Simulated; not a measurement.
**How fast states decay through LaYI2O2**

Wanted: the relaxed cell of LaYI2O2, its band edges and its decay constants. It is built by putting Y for part of the La in the LaIO structure of space group P4/nmm, with the volume rescaled by atomic radii. The parent structure comes from the Materials Project.

Calculated with an electronic-structure code; r2SCAN DFT, plane waves, PAW files, in the first sound run; inputs show where later runs differ.

Report form: the programs' logs are mostly left out.

The structure was built from a prototype and need not be the compound's stable phase.

## (1) Starting point

The structure is tetragonal, space group P4mm (No. 99). The conventional cell has a = 4.100 Å, b = 4.100 Å, c = 9.521 Å, α = 90.00°, β = 90.00°, γ = 90.00°. Nearest to Y lie 4 O at 2.36 Å and 5 I at 3.45 to 4.20 Å and 4 La at 3.72 Å and 4 Y at 4.10 Å. Nearest to La lie 4 O at 2.36 Å and 5 I at 3.45 to 4.20 Å and 4 Y at 3.72 Å and 4 La at 4.10 Å. Nearest to I lie 4 Y at 3.45 Å and 1 La at 4.20 Å. Nearest to I lie 4 La at 3.45 Å and 1 Y at 4.20 Å. O has 2 La at 2.36 Å and 2 Y at 2.36 Å nearest. It derives from LaIO. Y for part of the La in the LaIO structure of space group P4/nmm. Farther neighbours and most contacts between anions are not listed.

## (2) Relaxing the new crystal

The substituted atoms don't fit the parent's cell, so cell and atoms relax together. A small smearing keeps the run stable in case the gap closes on the way.

input.yaml reads:

```yaml
crystal:
  lattice:
    - [4.0997314617, 0.0, 0.0]
    - [0.0, 4.0997314617, 0.0]
    - [0.0, 0.0, 9.521445699]
  atoms:
    - { symbol: "Y", position: [0.0, 0.5, 0.87718183] }
    - { symbol: La, position: [0.5, 0.0, 0.12281817] }
    - { symbol: I, position: [0.5, 0.0, 0.68140038] }
    - { symbol: I, position: [0.0, 0.5, 0.31859962] }
    - { symbol: O, position: [0.0, 0.0, 0.0] }
    - { symbol: O, position: [0.5, 0.5, 0.0] }
kpoints:
  mp_grid: { grid: [6, 6, 2] }
scf:
  occupations: { method: gaussian, width: 0.03 }
hamiltonian:
  xc: r2scan
output:
  forces: true
  stress: true
relax:
  f_tol: 0.02
  max_steps: 60
  cell: {}
```

Started as:

```console
$ dft run input.yaml --threads 2 --pin off --max-ram 4096MiB --backend cpu --events-out ev --progress --plain --runs-dir out
```

The job ended after 73 s (2 threads of Arm Neoverse V2, shared host; peak memory 0.7 GiB).

Relaxation path:

| step | energy less that of the first step (eV) | largest force component (eV/Å) | pressure (GPa) | volume (Å³) |
| --- | --- | --- | --- | --- |
| 1 | 0.0000 | 1.6741 | -2.09 | 160.03 |
| 2 | -0.0273 | 1.8326 | 1.62 | 155.42 |
| 3 | -0.1754 | 0.1779 | -0.44 | 155.96 |
| 4 | -0.1773 | 0.1844 | 0.21 | 155.68 |
| 5 | -0.1788 | 0.0087 | 0.06 | 156.03 |
| 6 | -0.1789 | 0.0043 | 0.00 | 156.66 |
| 7* | -0.1780 | 0.0041 | 0.01 | 156.66 |

Relaxation steps marked * repeat the geometry before them on a plane-wave basis chosen anew for their cell, so energy and pressure can jump there.

The run keeps the 8 symmetry operations that it works with, so distortions that break them were not tested.

| conventional cell, symmetrised | before | after | change |
| --- | --- | --- | --- |
| a (Å) | 4.100 | 4.045 | -1.3 % |
| b (Å) | 4.100 | 4.045 | -1.3 % |
| c (Å) | 9.521 | 9.573 | +0.5 % |
| volume (Å³/atom) | 26.67 | 26.11 | -2.1 % |

The atoms that moved most (Å, as changes of fractional coordinates times the final cell):

| atom | dx | dy | dz | length |
| --- | --- | --- | --- | --- |
| O6 | 0.000 | 0.000 | -0.072 | 0.072 |
| O5 | 0.000 | 0.000 | -0.072 | 0.072 |
| Y1 | 0.000 | 0.000 | 0.064 | 0.064 |
| I4 | 0.000 | 0.000 | 0.052 | 0.052 |
| I3 | 0.000 | 0.000 | 0.038 | 0.038 |
| La2 | 0.000 | 0.000 | -0.010 | 0.010 |

The relaxed structure:

```cif
data_structure
_symmetry_space_group_name_H-M 'P 1'
_symmetry_Int_Tables_number 1
_cell_length_a 4.0454
_cell_length_b 4.0454
_cell_length_c 9.5727
_cell_angle_alpha 90.000
_cell_angle_beta 90.000
_cell_angle_gamma 90.000
_cell_volume 156.66
loop_
_atom_site_label
_atom_site_type_symbol
_atom_site_fract_x
_atom_site_fract_y
_atom_site_fract_z
_atom_site_occupancy
Y1 Y 0.00000 0.50000 0.88383 1
La2 La 0.50000 0.00000 0.12178 1
I3 I 0.50000 0.00000 0.68540 1
I4 I 0.00000 0.50000 0.32404 1
O5 O 0.00000 0.00000 0.99248 1
O6 O 0.50000 0.50000 0.99248 1
```

Numbers from this step:

| Quantity | Value |
| --- | --- |
| free energy | -26330.5576 eV |
| Fermi energy | 8.755 eV |
| pressure | 0.005795 GPa |

The largest force component on a free atom ends at 0.0041 eV/Å.

## (3) Band edges

The energy window and the wavevectors of the next steps follow from the band edges, so these are searched first, off the mesh as well.

input.yaml reads:

```yaml
crystal:
  lattice:
    - [4.0454376995, 0.0, 0.0]
    - [0.0, 4.0454376995, 0.0]
    - [0.0, 0.0, 9.5726548734]
  atoms:
    - { symbol: "Y", position: [0.0, 0.5, 0.8838259493] }
    - { symbol: La, position: [0.5, 0.0, 0.1217790177] }
    - { symbol: I, position: [0.5, 0.0, 0.685396623] }
    - { symbol: I, position: [0.0, 0.5, 0.3240358891] }
    - { symbol: O, position: [0.0, 0.0, -0.0075187395] }
    - { symbol: O, position: [0.5, 0.5, -0.0075187395] }
kpoints:
  mp_grid: { grid: [6, 6, 4] }
  band_path: { path: [VBM, CBM], npoints: 30 }
scf:
  occupations: { method: fixed }
hamiltonian:
  xc: r2scan
output:
  eigenvalues: true
  write_potential: true
  write_density: true
  volumetric_format: npy
  elf: true
```

Run time: 70 s. Hardware: 2 threads; peak memory 0.76 GiB.

Numbers from this step:

| Item | Value |
| --- | --- |
| free energy | -26330.5577 eV |
| Fermi energy | 6.887 eV |
| gap on the k-mesh | 3.735 eV |
| gap on path | 3.735 eV, by band count; negative where bands overlap |
| direct gap on path | 3.824 eV |
| edge places on path | 0, 0.8431 1/A along the path |

The electronic bands at the labelled points (eV, zero at the Fermi level (highest filled level under fixed occupations); v1 is the highest filled band, c1 the lowest empty one):

| point | v4 | v3 | v2 | v1 | c1 | c2 | c3 | c4 |
| --- | --- | --- | --- | --- | --- | --- | --- | --- |
| VBM | -1.15 | -0.80 | -0.37 | 0.00 | 4.19 | 4.25 | 4.69 | 4.78 |
| halfway | -1.05 | -0.55 | -0.40 | -0.08 | 4.13 | 4.51 | 4.60 | 4.65 |
| CBM | -0.48 | -0.31 | -0.09 | -0.09 | 3.74 | 4.10 | 4.48 | 4.67 |

ELF in the ac plane at fractional y = 0.000, with atoms of La and I and O within 0.2 Å of it. It is the smooth field of the valence electrons, not physical close to the nuclei.

Values, 24 rows by 14 columns, each cell a mean:
```
0.52 0.72 0.81 0.64 0.19 0.06 0.09 0.11 0.07 0.07 0.35 0.71 0.81 0.66
0.81 0.80 0.70 0.48 0.14 0.04 0.02 0.02 0.02 0.05 0.26 0.55 0.76 0.80
0.57 0.51 0.30 0.13 0.06 0.08 0.14 0.15 0.12 0.07 0.07 0.17 0.39 0.53
0.12 0.09 0.08 0.14 0.33 0.49 0.59 0.61 0.57 0.45 0.24 0.11 0.08 0.10
0.05 0.09 0.32 0.56 0.72 0.72 0.69 0.68 0.70 0.73 0.68 0.50 0.20 0.08
0.08 0.24 0.62 0.75 0.70 0.62 0.53 0.51 0.56 0.64 0.73 0.74 0.48 0.17
0.09 0.31 0.69 0.72 0.61 0.46 0.23 0.21 0.30 0.51 0.66 0.74 0.58 0.22
0.08 0.30 0.69 0.70 0.59 0.40 0.23 0.43 0.20 0.45 0.65 0.72 0.57 0.21
0.06 0.24 0.66 0.73 0.66 0.57 0.38 0.33 0.45 0.60 0.69 0.74 0.52 0.16
0.03 0.15 0.56 0.74 0.76 0.72 0.68 0.67 0.69 0.73 0.77 0.72 0.40 0.10
0.02 0.05 0.30 0.57 0.75 0.80 0.81 0.81 0.81 0.79 0.70 0.51 0.17 0.04
0.01 0.01 0.05 0.15 0.38 0.56 0.67 0.69 0.64 0.52 0.28 0.11 0.02 0.01
0.01 0.01 0.01 0.01 0.04 0.08 0.16 0.18 0.13 0.07 0.02 0.01 0.01 0.01
0.02 0.02 0.02 0.01 0.01 0.01 0.01 0.01 0.01 0.01 0.01 0.01 0.02 0.02
0.04 0.04 0.03 0.03 0.02 0.01 0.01 0.01 0.01 0.01 0.02 0.03 0.03 0.04
0.06 0.05 0.05 0.04 0.02 0.01 0.01 0.01 0.01 0.02 0.03 0.04 0.05 0.06
0.07 0.07 0.05 0.04 0.02 0.02 0.03 0.03 0.02 0.02 0.03 0.04 0.06 0.07
0.07 0.06 0.04 0.04 0.09 0.22 0.38 0.41 0.33 0.18 0.06 0.04 0.05 0.06
0.04 0.04 0.05 0.16 0.54 0.75 0.82 0.82 0.80 0.71 0.38 0.11 0.03 0.04
0.03 0.03 0.11 0.47 0.82 0.83 0.66 0.57 0.74 0.84 0.73 0.35 0.05 0.03
0.16 0.09 0.15 0.56 0.83 0.67 0.12 0.02 0.31 0.74 0.79 0.43 0.08 0.11
0.63 0.48 0.20 0.39 0.80 0.73 0.30 0.18 0.47 0.77 0.69 0.29 0.28 0.54
0.80 0.80 0.56 0.28 0.54 0.79 0.83 0.83 0.83 0.76 0.38 0.32 0.71 0.80
0.45 0.69 0.79 0.50 0.18 0.38 0.68 0.74 0.58 0.30 0.23 0.61 0.80 0.62
```
Columns run along a (4.0 Å), rows up along c (9.6 Å). Atoms in or near the plane, at fractional coordinates: La at (0.50, 0.12), I at (0.50, 0.69), O at (0.00, 0.99).

Electrostatic potential energy in the ac plane at fractional y = 0.000, with atoms of La and I and O within 0.2 Å of it. With pseudopotentials it is smooth inside the atoms' cores, unlike the true potential.

Ten even steps from '_' (-37 eV) to '@' (13 eV), each cell a mean:
```
__..**@@@@%%%%%%%%%%@@@@==__
++##@@@@@@@@@@@@@@@@@@@@%%**
@@@@@@@@@@@@@@@@@@@@@@@@@@@@
@@@@@@@@@@@@@@@@@@@@@@@@@@@@
@@@@@@@@%%%%######%%@@@@@@@@
@@@@@@%%##++++++++++##@@@@@@
@@@@@@##++**@@@@%%++**%%@@@@
@@@@@@##++##@@@@@@**++%%@@@@
@@@@@@%%++++##%%**++**%%@@@@
@@@@@@@@%%**++++++**%%@@@@@@
@@@@@@@@@@@@%%%%%%@@@@@@@@@@
@@@@@@@@@@@@@@@@@@@@@@@@@@@@
@@@@@@@@@@@@@@@@@@@@@@@@@@@@
@@@@@@@@@@@@@@@@@@@@@@@@@@@@
@@@@@@@@@@@@@@@@@@@@@@@@@@@@
@@@@@@@@@@@@@@@@@@@@@@@@@@@@
@@@@@@@@@@@@%%%%@@@@@@@@@@@@
@@@@@@@@%%%%######%%%%@@@@@@
@@@@%%%%##++----==**##%%@@@@
@@@@%%##==..______..++##%%@@
@@@@%%**..__--**..__--##%%@@
@@@@%%**::__::--____==##%%@@
==++%%##++::____..--**%%##++
__..++%%%%##**++**##%%%%--__
```
Columns run along a (4.0 Å; values clipped at the 3rd and 97th percentile), rows up along c (9.6 Å). Atoms in or near the plane, at fractional coordinates: La at (0.50, 0.12), I at (0.50, 0.69), O at (0.00, 0.99).

Valence density in the ac plane at fractional y = 0.000, with atoms of La and I and O within 0.2 Å of it. It is the smooth field of the valence electrons, not physical close to the nuclei.

Ten steps, logarithmic in the rise over the least value, from '_' (0 e/Å³) to '@' (18 e/Å³), each cell a mean:
```
####==::..__________..--++##
++==::..____________..::--==
::....__________________....
__________..........________
______....::::::::::....____
____..::----++++==--::....__
____..::==**%%@@%%++--::..__
____..::==##@@@@@@**--::..__
____..::--++##%%##==--::..__
______..::----==----::..____
________....::::......______
____________________________
____________________________
____________________________
____________________________
____________________________
____________________________
__________..........________
______..::----==--::..______
____..::--==++======--..____
____..::==++========--::..__
::::::::============--::::::
++++--::--====++====--::==++
####==--::::----::::::--++##
```
Columns run along a (4.0 Å), rows up along c (9.6 Å). Atoms in or near the plane, at fractional coordinates: La at (0.50, 0.12), I at (0.50, 0.69), O at (0.00, 0.99).

The searched edges give 3.74 eV, as on the mesh.

## (4) Decaying states in the gap, plane (001), k-mesh 6×6×4

This step: r2SCAN DFT, plane waves, PAW files; complex bands by layer matching along the plane's normal.

The same crystal is laid in a cell whose first two vectors span the (001) plane (indices of the standard conventional cell, whose axes can be ordered otherwise than in the bulk input). At fixed energy and wavevector in the plane the solver finds all kz, real and complex. A few wavevectors are listed, (0, 0), (0, -0.5) and (0.5, 0) in units of the plane's reciprocal vectors; the slowest state needn't be among them.

input.yaml reads:

```yaml
crystal:
  lattice:
    - [4.0454377, 0.0, 0.0]
    - [0.0, 4.0454377, 0.0]
    - [0.0, 0.0, 9.572654873]
  atoms:
    - { symbol: "Y", position: [0.0, 0.5, 0.8838259493] }
    - { symbol: La, position: [0.5, 0.0, 0.1217790177] }
    - { symbol: I, position: [0.5, 0.0, 0.685396623] }
    - { symbol: I, position: [0.0, 0.5, 0.3240358891] }
    - { symbol: O, position: [0.0, 0.0, 0.9924812605] }
    - { symbol: O, position: [0.5, 0.5, 0.9924812605] }
kpoints:
  mp_grid: { grid: [6, 6, 4] }
scf:
  occupations: { method: fixed }
hamiltonian:
  xc: r2scan
output:
  eigenvalues: true
  transmission:
    leads: [[0, 0]]
    kpoints: [[0.0, 0.0], [0.0, -0.5], [0.5, 0.0]]
    e_range: [-1.0, 4.74]
    de: 0.11
```

The job ended after 49 s (2 threads; peak memory 0.84 GiB; 83 s of CPU time).

This step gave:

* level to which the leads are filled: 1.868 eV from the Fermi level
* decay constant at the filling level, zone centre: 0.3267 Å⁻¹
* decay constant at the filling level, slowest listed point: 0.3267 Å⁻¹

K parallel (0, 0); values up to 1.5 1/Å, a degenerate pair printed once or twice; energies at which all values exceed this have no row. The Im kz of the slowest decaying states by energy, zero at the highest filled level on the SCF mesh:

| energy (eV) | decay 1 (Å⁻¹) | decay 2 (Å⁻¹) | decay 3 (Å⁻¹) | decay 4 (Å⁻¹) |
| --- | --- | --- | --- | --- |
| -1.00 | 0.385 | 1.02 | 1.05 | 1.32 |
| -0.67 | 0.262 | 1.00 | 1.02 | 1.32 |
| -0.45 | 0.990 | 0.993 | 1.31 | 1.45 |
| -0.12 | 0.130 | 0.956 | 0.971 | 1.30 |
| -0.01 | 0.161 | 0.186 | 0.944 | 0.964 |
| 0.10 | 0.185 | 0.277 | 0.931 | 0.957 |
| 0.43 | 0.237 | 0.417 | 0.893 | 0.934 |
| 0.76 | 0.272 | 0.495 | 0.854 | 0.908 |
| 0.98 | 0.289 | 0.532 | 0.827 | 0.889 |
| 1.31 | 0.308 | 0.573 | 0.786 | 0.859 |
| 1.53 | 0.318 | 0.594 | 0.758 | 0.837 |
| 1.86 | 0.327 | 0.618 | 0.713 | 0.801 |
| 2.19 | 0.331 | 0.635 | 0.667 | 0.760 |
| 2.41 | 0.331 | 0.634 | 0.643 | 0.730 |
| 2.74 | 0.326 | 0.582 | 0.652 | 0.678 |
| 2.96 | 0.319 | 0.544 | 0.637 | 0.654 |
| 3.29 | 0.302 | 0.483 | 0.555 | 0.654 |
| 3.62 | 0.267 | 0.393 | 0.416 | 0.648 |
| 3.84 | 0.217 | 0.354 | 0.372 | 0.640 |
| 4.17 | 0.317 | 0.482 | 0.619 | 1.04 |
| 4.39 | 0.285 | 0.510 | 0.595 | 0.886 |
| 4.72 | 0.200 | 0.518 | 0.534 | 0.769 |

K parallel (0, -0.5); values up to 1.5 1/Å, a degenerate pair printed once or twice; energies at which all values exceed this have no row. Im kz of the slowest decaying states against energy, zero at the highest filled level on the SCF mesh:

| energy (eV) | decay 1 (Å⁻¹) | decay 2 (Å⁻¹) | decay 3 (Å⁻¹) | decay 4 (Å⁻¹) |
| --- | --- | --- | --- | --- |
| -1.000 | 0.108 | 0.260 | 0.755 | 0.783 |
| -0.450 | 0.269 | 0.420 | 0.553 | 0.666 |
| -0.010 | 0.237 | 0.350 | 0.471 | 0.701 |
| 0.540 | 0.400 | 0.508 | 0.657 | 0.775 |
| 0.980 | 0.423 | 0.525 | 0.700 | 0.796 |
| 1.530 | 0.437 | 0.538 | 0.718 | 0.801 |
| 1.970 | 0.440 | 0.544 | 0.718 | 0.795 |
| 2.520 | 0.434 | 0.551 | 0.705 | 0.779 |
| 2.960 | 0.421 | 0.562 | 0.685 | 0.759 |
| 3.510 | 0.386 | 0.622 | 0.648 | 0.726 |
| 3.950 | 0.314 | 0.601 | 0.606 | 0.687 |
| 4.500 | 0.374 | 0.462 | 0.468 | 0.492 |

K parallel (0.5, 0); values up to 1.5 1/Å, a degenerate pair printed once or twice; energies at which all values exceed this have no row. Im kz of the slowest decaying states against energy, zero at the highest filled level on the SCF mesh:

| energy (eV) | decay 1 (Å⁻¹) | decay 2 (Å⁻¹) | decay 3 (Å⁻¹) | decay 4 (Å⁻¹) |
| --- | --- | --- | --- | --- |
| -1.00 | 0.108 | 0.260 | 0.755 | 0.783 |
| -0.78 | 0.0808 | 0.351 | 0.728 | 0.734 |
| -0.56 | 0.234 | 0.402 | 0.648 | 0.691 |
| -0.34 | 0.295 | 0.436 | 0.459 | 0.634 |
| -0.12 | 0.335 | 0.461 | 0.519 | 0.667 |
| -0.01 | 0.237 | 0.350 | 0.471 | 0.701 |
| 0.10 | 0.363 | 0.480 | 0.497 | 0.724 |
| 0.32 | 0.384 | 0.496 | 0.610 | 0.756 |
| 0.65 | 0.407 | 0.513 | 0.671 | 0.782 |
| 0.87 | 0.418 | 0.522 | 0.692 | 0.792 |
| 1.09 | 0.426 | 0.528 | 0.706 | 0.798 |
| 1.31 | 0.433 | 0.534 | 0.714 | 0.801 |
| 1.53 | 0.437 | 0.538 | 0.718 | 0.801 |
| 1.75 | 0.439 | 0.542 | 0.719 | 0.799 |
| 1.97 | 0.440 | 0.544 | 0.718 | 0.795 |
| 2.19 | 0.439 | 0.547 | 0.714 | 0.790 |
| 2.41 | 0.436 | 0.549 | 0.709 | 0.783 |
| 2.63 | 0.431 | 0.553 | 0.701 | 0.774 |
| 2.85 | 0.425 | 0.558 | 0.691 | 0.764 |
| 3.07 | 0.416 | 0.569 | 0.679 | 0.739 |
| 3.40 | 0.396 | 0.630 | 0.657 | 0.733 |
| 3.62 | 0.375 | 0.614 | 0.638 | 0.718 |
| 3.84 | 0.341 | 0.602 | 0.615 | 0.701 |
| 4.06 | 0.267 | 0.441 | 0.585 | 0.661 |
| 4.28 | 0.210 | 0.225 | 0.543 | 0.594 |
| 4.50 | 0.374 | 0.462 | 0.468 | 0.492 |
| 4.72 | 0.235 | 0.354 | 0.446 | 0.668 |

At the listed wavevectors the last open channel is at -0.12 eV and the next at +4.17 eV on the grid, wider than the gap, since narrow bands can fall between grid energies. At +1.86 eV, the grid energy nearest the filling level (the middle of the gap on the SCF mesh), the slowest state at the listed wavevectors decays with κ = 0.327 Å⁻¹, its amplitude falling by e over 3.1 Å. Through 1 nm of this crystal that state's transmission falls by exp(−2 × 0.327 Å⁻¹ × 10 Å) = 0.0015.

## (5) Decay over the two-dimensional zone

The listed points could miss the slowest state, so one energy near mid-gap is solved on a mesh of 8×8.

Changes to input.yaml since step 4:

```diff
@@ -20,6 +20,2 @@
   eigenvalues: true
-  transmission:
-    leads: [[0, 0]]
-    kpoints: [[0.0, 0.0], [0.0, -0.5], [0.5, 0.0]]
-    e_range: [-1.0, 4.74]
-    de: 0.11
+  transmission: { leads: [[0, 0]], kmesh: [8, 8], e_range: [1.87, 1.88], de: 0.05 }
```

Wall time 33 s (2 threads); peak memory 0.97 GiB; 65 s of CPU time.

This step gave:

```
least decay constant on the mesh : 0.3269 Å⁻¹
```

Slowest decay constant (1/Å; 0 where a channel is open) over k1 and k2. At 1.8700 eV from the Fermi level.

Ten even steps from '0' (0.327) to '9' (0.588):
```
76675766
66654566
97555557
45450545
97555557
66654566
76675766
97694967
```
Columns: k1 (b1) from -0.5 to 0.375; rows upwards: k2 (b2) from -0.5 to 0.375.

The least value on the mesh is 0.327 Å⁻¹ at +1.87 eV. At that energy the listed points give about 0.327 Å⁻¹ by interpolation, so the mesh holds no clearly slower state.

(Continued in part 2 of 2.)

[Logs are printed without paths, hosts, clocks, repeated set-up lines and the standing remarks that a program may print on its own settings, such as how far it seeks lower states.]

[Hosts, paths, dates, database ids (printed as entryN), source tags and the programs' standing remarks are cut or masked in the printed files.]
